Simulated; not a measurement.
## H-type MoSe2 bilayer (3R stacking): dipole of the cell against applied field, fitted and tested on a withheld row

System: H-type MoSe2 bilayer (3R stacking), 4 Se and 2 Mo in the cell. Cell as run: a = 3.282, b = 3.282, c = 27.699 Å, angles 90.0, 90.0, 120.0°, 6 atoms. From the study “H-type MoSe2 bilayer (3R stacking) in a perpendicular field”.

Method: plane-wave DFT, PBE-D3(BJ), built-in PAW; response to a field along the normal, atoms held. The program's warnings: xc potential rough in thin density. Semilocal functionals give gaps that are too small, and excitons are not included. Spin-orbit coupling is left out, which matters for the bands of elements this heavy.

Results; the value marked ? is withheld:

| applied field (V/Å) | dipole of the cell (e·Å) |
| --- | --- |
| -0.4 | -0.2284 |
| -0.3 | -0.1703 |
| -0.2 | -0.1123 |
| -0.1 | -0.0543 |
| -0.05 | -0.0253 |
| 0 | 0.0037 |
| 0.05 | 0.0327 |
| 0.1 | 0.0617 |
| 0.2 | ? |
| 0.3 | 0.1777 |
| 0.4 | 0.2357 |

Q: Choose a law, fit it, and give the withheld dipole of the cell (applied field = 0.2 V/Å).

**Law.** In a weak field the induced dipole is proportional to the field, so the points should lie on a straight line whose intercept is the permanent dipole. In symbols, p = c0 + c1 F, with dipole of the cell in e·Å.

**Fit.** Least squares on 10 rows: the means are -0.02 for F and -0.00791 for the value; the sums about the means are Sxx = 0.561 and Sxy = 0.325418. So c1 = Sxy/Sxx = 0.580068 and c0 = -0.00791 − c1 × (-0.02) = 0.0036914.

| applied field (V/Å) | computed | fit | computed − fit |
| --- | --- | --- | --- |
| -0.4 | -0.2284 | -0.22834 | -0.00006 |
| -0.3 | -0.1703 | -0.17033 | 0.00003 |
| -0.2 | -0.1123 | -0.11232 | 0.00002 |
| -0.1 | -0.0543 | -0.05432 | 0.00002 |
| -0.05 | -0.0253 | -0.02531 | 0.00001 |
| 0 | 0.0037 | 0.00369 | 0.00001 |
| 0.05 | 0.0327 | 0.03269 | 0.00001 |
| 0.1 | 0.0617 | 0.06170 | 0.00000 |
| 0.3 | 0.1777 | 0.17771 | -0.00001 |
| 0.4 | 0.2357 | 0.23572 | -0.00002 |

The slope, 0.58 e Å²/V, is the response of the cell; times 14.40 eV Å it is a polarisability volume α of 8.35 Å³. Over the cell's area of 9.33 Å², 4πα/A = 11.3 Å, which in a slab model is d (1 − 1/ε).

**Prediction.** At applied field = 0.2 V/Å the law predicts 0.11971 e·Å. The computed value is 0.1196 e·Å, 0.00011 below the prediction (0.1 % of it). The row lies between fitted rows, so this is an interpolation. The miss is 4.1 times the rms residual of the fit, 0.00003.

Measured cost of this study's runs, whether or not they are used above (PBE-D3(BJ), MoSe2, 6 atoms, k-mesh 18×18×1, cutoff 420 eV), all on 4 threads of Intel Xeon Platinum 8259CL at 2.50GHz (Skylake/Cascade Lake), shared host:

| run | runs | wall time |
| --- | --- | --- |
| SCF, bands and DOS | 1 | 26 s |
| SCF and bands | 10 | 23 to 25 s each |

[Hosts, paths, dates, database ids (printed as entryN), source tags and the programs' standing remarks are cut or masked in the printed files.]

[Maps of the electrostatic potential energy from the program leave out the sawtooth potential of an applied field or a dipole correction, so their vacuum need not be flat; planar profiles and work functions include it.]
